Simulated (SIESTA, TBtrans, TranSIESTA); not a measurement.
# Green-function transport: 1 layer of hexagonal BN between Cu(111) leads, 2.1 Å off each face, first of a series, part 4 of 4

Aim: the trend of the conductance over a series that starts from 1 layer of hexagonal BN between Cu(111) leads, 2.1 Å off each face. The current runs along the third cell vector; the first and last atoms are layers of the leads.

SIESTA 5.4.2, TranSIESTA 5.4.2 and TBtrans 5.4.2; PBE, numerical atomic orbitals (DZP), PseudoDojo norm-conserving files converted to PSML; Green functions with half-infinite leads (the session's first sound run).

So far, conductance (G₀): step 4 (transmission at zero bias, 15 atoms, case layers 1) 0.285; step 6 (16 atoms, case layers 2) 0.0244; step 8 (19 atoms, case layers 3) 9.4e-4; step 10 (20 atoms, case layers 4) 8.5e-5.

In doubt: a PseudoDojo file used here is known to give poor structures and forces (steps 4, 6, 8, 10, 11, 12), which bears on pressures, cells, forces and phonons.

### Step 11. The junction at zero bias, 23 atoms, case layers 5

This step: PBE, numerical atomic orbitals (DZP), PseudoDojo norm-conserving files converted to PSML; open system by non-equilibrium Green functions (TranSIESTA 5.4.2).

System of this step: 5 layers of hexagonal BN between Cu(111) leads, 2.1 Å off each face. The cell holds 23 atoms: 13 Cu, 5 B and 5 N. Its edges and angles: a = 2.574 Å, b = 2.574 Å, c = 42.739 Å, α = 90.0°, β = 90.0°, γ = 60.0°. Regions: left electrode layer, 3 atoms (3 Cu); scattering region, 17 atoms (7 Cu, 5 B and 5 N); right electrode layer, 3 atoms (3 Cu). The structure's axis is c.

Changed here: layers 5.

DEV.fdf

```
SystemLabel DEV
NumberOfAtoms 23
NumberOfSpecies 3
%block ChemicalSpeciesLabel
  1 29 Cu
  2 5 B
  3 7 N
%endblock ChemicalSpeciesLabel
LatticeConstant 1.0 Ang
%block LatticeVectors
  2.573869 0.000000 0.000000
  1.286934 2.229036 0.000000
  0.000000 0.000000 42.738660
%endblock LatticeVectors
AtomicCoordinatesFormat Ang
%block AtomicCoordinatesAndAtomicSpecies
  0.000000 0.000000 1.050777 1
  1.286934 0.743012 3.152332 1
  2.573869 1.486024 5.253887 1
  0.000000 0.000000 7.355442 1
  1.286934 0.743012 9.456997 1
  2.573869 1.486024 11.558552 1
  2.573869 1.486024 13.658552 2
  0.000000 0.000000 13.658552 3
  0.000000 0.000000 16.988552 2
  2.573869 1.486024 16.988552 3
  2.573869 1.486024 20.318552 2
  0.000000 0.000000 20.318552 3
  0.000000 0.000000 23.648552 2
  2.573869 1.486024 23.648552 3
  2.573869 1.486024 26.978552 2
  0.000000 0.000000 26.978552 3
  2.573869 1.486024 29.078552 1
  0.000000 0.000000 31.180107 1
  1.286934 0.743012 33.281662 1
  2.573869 1.486024 35.383217 1
  0.000000 0.000000 37.484772 1
  1.286934 0.743012 39.586327 1
  2.573869 1.486024 41.687882 1
%endblock AtomicCoordinatesAndAtomicSpecies
XC.Functional GGA
XC.Authors PBE
PAO.BasisSize DZP
PAO.EnergyShift 0.01 Ry
PAO.SplitNorm 0.15
Mesh.Cutoff 300 Ry
ElectronicTemperature 300 K
Spin non-polarized
MaxSCFIterations 200
SCF.MustConverge true
SCF.DM.Tolerance 0.002
SCF.H.Tolerance 0.03 eV
TS.SCF.DM.Tolerance 0.0001
TS.SCF.H.Tolerance 2.205e-04 Ry
SCF.Mixer.Method Pulay
SCF.Mixer.Weight 0.05
SCF.Mixer.History 10
WriteMullikenPop 1
%block kgrid.MonkhorstPack
  10 0 0 0.0
  0 10 0 0.0
  0 0 2 0.0
%endblock kgrid.MonkhorstPack
%block TS.Elecs
  Left
  Right
%endblock TS.Elecs
%block TS.Elec.Left
  HS ELEC.TSHS
  DM-init bulk
  chemical-potential Left
  semi-inf-direction -A3
  electrode-position 1
  bulk true
  Eta 0.0001 eV
  Out-of-core true
  tbt.Out-of-core false
%endblock TS.Elec.Left
%block TS.Elec.Right
  HS ELEC.TSHS
  DM-init bulk
  chemical-potential Right
  semi-inf-direction +A3
  electrode-position end -1
  bulk true
  Eta 0.0001 eV
  Out-of-core true
  tbt.Out-of-core false
%endblock TS.Elec.Right
%block TS.ChemPots
  Left
  Right
%endblock TS.ChemPots
%block TS.ChemPot.Left
  mu V/2
  contour.eq
    begin
      C-Left
      T-Left
    end
%endblock TS.ChemPot.Left
%block TS.Contour.C-Left
  part circle
  from -130.0 eV + V/2 to -10 kT + V/2
  points 40
  method g-legendre
%endblock TS.Contour.C-Left
%block TS.Contour.T-Left
  part tail
  from prev to inf
  points 10
  method g-fermi
%endblock TS.Contour.T-Left
%block TS.ChemPot.Right
  mu -V/2
  contour.eq
    begin
      C-Right
      T-Right
    end
%endblock TS.ChemPot.Right
%block TS.Contour.C-Right
  part circle
  from -130.0 eV - V/2 to -10 kT - V/2
  points 40
  method g-legendre
%endblock TS.Contour.C-Right
%block TS.Contour.T-Right
  part tail
  from prev to inf
  points 10
  method g-fermi
%endblock TS.Contour.T-Right
TS.Elecs.Neglect.Principal true
TS.Contours.Eq.Pole 2.5 eV
%block TS.Contours.nEq
  neq
%endblock TS.Contours.nEq
%block TS.Contour.nEq.neq
  part line
  from -|V|/2 - 5 kT to |V|/2 + 5 kT
  delta 0.02 eV
  method mid-rule
%endblock TS.Contour.nEq.neq
Diag.ParallelOverK true
SaveElectrostaticPotential true
DM.UseSaveDM true
SolutionMethod transiesta
TS.Voltage 0 eV
TS.SCF.dQ.Converge false
TS.Contours.nEq.Eta 0.005 eV
```

On the command line:

```
$ OMP_NUM_THREADS=1 mpirun -n 4 siesta DEV.fdf > s4.scf0.out
```

Log:

```text
[...]
initatomlists: Number of atoms, orbitals, and projectors:     23   377   314
siesta: k-grid: Number of k-points = 116
ts: Voltage                                         =    0.0000 Volts
Attempting to read DM, EDM from TSDE file... Failed...
Attempting to read DM from file... Failed...
InitMesh: MESH = 24 x 24 x 450 = 259200
[...]
iscf     Eharris(eV)        E_KS(eV)     FreeEng(eV)     dDmax    Ef(eV) dHmax(eV)
[...]
ts-scf:   30   -77617.585350   -77617.584654   -77617.584654  0.000042 -2.623268  0.006933
[...]
ts-scf:   32   -77617.592054   -77617.588157   -77617.588157  0.000083 -2.623268  0.005921
ts-q:   172.760    56.763     0.237    56.763     0.236 -0.321E-02
ts-scf:   33   -77617.590698   -77617.589419   -77617.589419  0.000028 -2.623268  0.002809
[...]
SCF Convergence by DM+H criterion
max |DM_out - DM_in|         :     0.0000276402
max |H_out - H_in|      (eV) :     0.0028087819
     Q(TS) - Q(dev)          :    -0.0032140715
SCF cycle converged after 33 iterations
Total charge                  [Q]  :    286.99679
Excess charge                [dQ]  : -3.21407E-03
siesta:         Total =  -68878.052780
siesta:         Fermi =      -2.623268
Job completed
```

Run time: 8.1 min. Hardware: 4 MPI ranks of Arm Neoverse V1, shared host; peak memory 1 GiB.

The open region is not held to a fixed charge; it ends 0.0032 electron under neutrality, which is small. The largest force on an atom between the electrode layers and over 3 Å from them is 1.9 eV/Å, so this geometry lies well off its minimum at this level.

### Step 12. Transmission at zero bias, 23 atoms, case layers 5

This step: PBE, numerical atomic orbitals (DZP), PseudoDojo norm-conserving files converted to PSML; open system by non-equilibrium Green functions (TBtrans 5.4.2).

TBT.fdf

```
TS.Voltage 0 eV
%block TBT.k
  20 0 0 0.0
  0 20 0 0.0
  0 0 1 0.0
%endblock TBT.k
%block TBT.Contour.line
  from -1.02 eV to 1.02 eV
  delta 0.04 eV
  method mid-rule
%endblock TBT.Contour.line
TBT.T.Bulk true
TBT.DOS.Gf true
TBT.T.Eig 0
TBT.Elecs.Eta 0.0001 eV
%include DEV.fdf
```

On the command line:

```
$ OMP_NUM_THREADS=1 mpirun -n 4 tbtrans TBT.fdf > s4.tbt0.out
```

Log:

```text
[set-up: chosen lines alone; mixer, timer, moment and ruler lines and repeats of a warning are left out throughout]
                           *  WELCOME TO TBtrans  *
reinit: Reading from file TBT.fdf
reinit: System Label: DEV
tbt: Number of transport k-points = 202
tbt: Electronic temperature (reference)             =  300.0000 K
tbt: No applied bias
tbt:           >> Electrodes <<
tbt: >> Left
tbt:   Chemical shift                               =    0.000000 eV
tbt:   Electronic temperature                       =  300.000000 K
[...]
tbt:   Electronic temperature                       =  300.000000 K
tbt:   Electrode self-energy imaginary Eta          =  0.1000E-03 eV
ts:              >> TBtrans contour <<
 Left principal cell is perfect!
 Right principal cell is perfect!
Region (17): [A]-device
  [ 4 -- 20 ]
  [ 1 -- 3 ]
  [ 4 -- 6 ]
  [ 21 -- 23 ]
  [ 18 -- 20 ]
Region (6): [TRI] device region
tbt: [memory] sum of electrode and sparse: 7.280 MB
tbt: Estimated file size of DEV.TBT.nc: 14.945 MB
[...]
Currents (ensure entire Fermi function window):
Left -> Right, V [V] / I [A]:  0.00000     V /  0.00000     A
Left -> Right, V [V] / P [W]:  0.00000     V /  0.00000     W
```

Elapsed: 68 s, on 4 MPI ranks; peak memory 0.21 GiB.

One spin. The transmission by energy, zero at the Fermi level:

energy (eV), log10 transmission and a bar from the least value:
```
   -1.000       -5.9 
   -0.920       -5.9 
   -0.800       -5.9 
   -0.720       -5.9 
   -0.600       -5.9 
   -0.520       -5.8 
   -0.440       -5.8 
   -0.320       -5.8 #
   -0.240       -5.7 #
   -0.160       -5.6 ##
   -0.040       -5.3 ####
    0.000       -5.2 #####
    0.040       -5.0 ######
    0.160       -4.9 #######
    0.240       -4.9 #######
    0.320       -4.9 #######
    0.440       -4.9 #######
    0.520       -4.8 #######
    0.600       -3.3 #################
    0.720       -3.9 ##############
    0.800       -3.0 ####################
    0.920       -1.5 ##############################
    1.000       -1.7 ############################
```

The conductance is 6.8e-6 G0, 2.4e-5 times that of the case layers 1. The thermopower is negative, since T(E) rises through the Fermi level. Per area that is a resistance of 109 Ω µm².

### Step 13. The series together

The series side by side:

```csv
case,conductance (G₀)
layers 1,0.2852
layers 2,0.02437
layers 3,9.39e-4
layers 4,8.45e-5
layers 5,6.79e-6
```

The runs together. The transmission by energy, zero at the Fermi level:

```csv
energy (eV),layers 1,layers 2,layers 3,layers 4,layers 5
-1.000,0.308,0.0189,6.6e-4,2.7e-5,1.3e-6
-0.920,0.326,0.0212,7.0e-4,3.1e-5,1.3e-6
-0.880,0.344,0.0339,8.0e-4,3.1e-5,1.4e-6
-0.800,0.320,0.0189,6.7e-4,3.0e-5,1.4e-6
-0.680,0.300,0.0194,7.1e-4,4.5e-5,1.4e-6
-0.600,0.289,0.0180,7.2e-4,4.1e-5,1.4e-6
-0.520,0.281,0.0172,7.2e-4,4.0e-5,1.4e-6
-0.400,0.275,0.0207,8.3e-4,5.1e-5,1.5e-6
-0.280,0.301,0.0230,9.0e-4,5.5e-5,1.7e-6
-0.240,0.301,0.0238,9.1e-4,5.8e-5,1.8e-6
-0.200,0.294,0.0230,9.1e-4,5.8e-5,2.0e-6
-0.120,0.288,0.0219,8.9e-4,6.0e-5,2.7e-6
0.000,0.285,0.0243,9.9e-4,8.8e-5,6.5e-6
0.120,0.283,0.0290,6.8e-4,9.4e-5,1.3e-5
0.200,0.281,0.0349,6.6e-4,1.0e-4,1.3e-5
0.280,0.281,0.0437,0.00103,1.1e-4,1.2e-5
0.400,0.284,0.0634,0.00225,1.1e-4,1.2e-5
0.520,0.305,0.0935,0.00478,1.4e-4,1.5e-5
0.600,0.341,0.131,0.0145,0.00663,4.7e-4
0.680,0.371,0.157,0.0105,0.00138,1.2e-4
0.800,0.375,0.196,0.0165,0.00267,0.00109
0.920,0.376,0.194,0.0238,0.0188,0.0346
1.000,0.382,0.192,0.0309,0.0466,0.0197
```

### Step 14. The series

This step: conductance over a series of junctions (SIESTA post-processed).

The members are gathered to read the trend.

The conductance by layers:

```csv
layers,"conductance (G0 = 2e²/h, a cell)"
1.00,0.285
2.00,0.0244
3.00,9.4e-4
4.00,8.5e-5
5.00,6.8e-6
```

### Step 15. Results

| Item | Value |
| --- | --- |
| conductance, layers 1 | 0.285 G₀ |
| conductance, layers 5 | 6.8e-6 G₀ |

**Reading.** The conductance goes from 0.285 to 6.8e-6 G0 as the number of layers goes from 1 to 5, falling at every step. Past the first member it decays as exp(−βx) with β = 2.70 per layer, though the points scatter about that line. By hand from the second and last members: ln(0.0244 / 6.8e-6) / (5 − 2) = 2.73. In the case layers 1 the junction passes 36 % of what the lead's channels allow. The geometry stands as built, unrelaxed; at zero bias the first case bears forces up to 1.8 eV/Å on atoms away from the electrode layers. In the case layers 3 T(E) doesn't run one way near the Fermi level; it lies from 8.4e-4 to 9.9e-4 within 0.08 eV. The transverse mesh and the energy step were not refined, so the conductance is not shown to be converged. TranSIESTA warns that the electrodes have fewer than the 20 k-points along the current that it recommends. The spacings between layers are typed values. Of the session's 19 records, 7 are not shown: repeated electrode runs and relaxations, cycles of the same form as earlier ones, some side tests of settings, or summaries that rest on unsound runs.

[Logs are printed without paths, hosts, clocks, repeated set-up lines and the standing remarks that a program may print on its own settings, such as how far it seeks lower states.]

[Hosts, paths, dates, database ids (printed as entryN), source tags and the programs' standing remarks are cut or masked in the printed files.]

[The hand estimate by Mott's formula is printed only where it lies within 25 % of the full integral.]
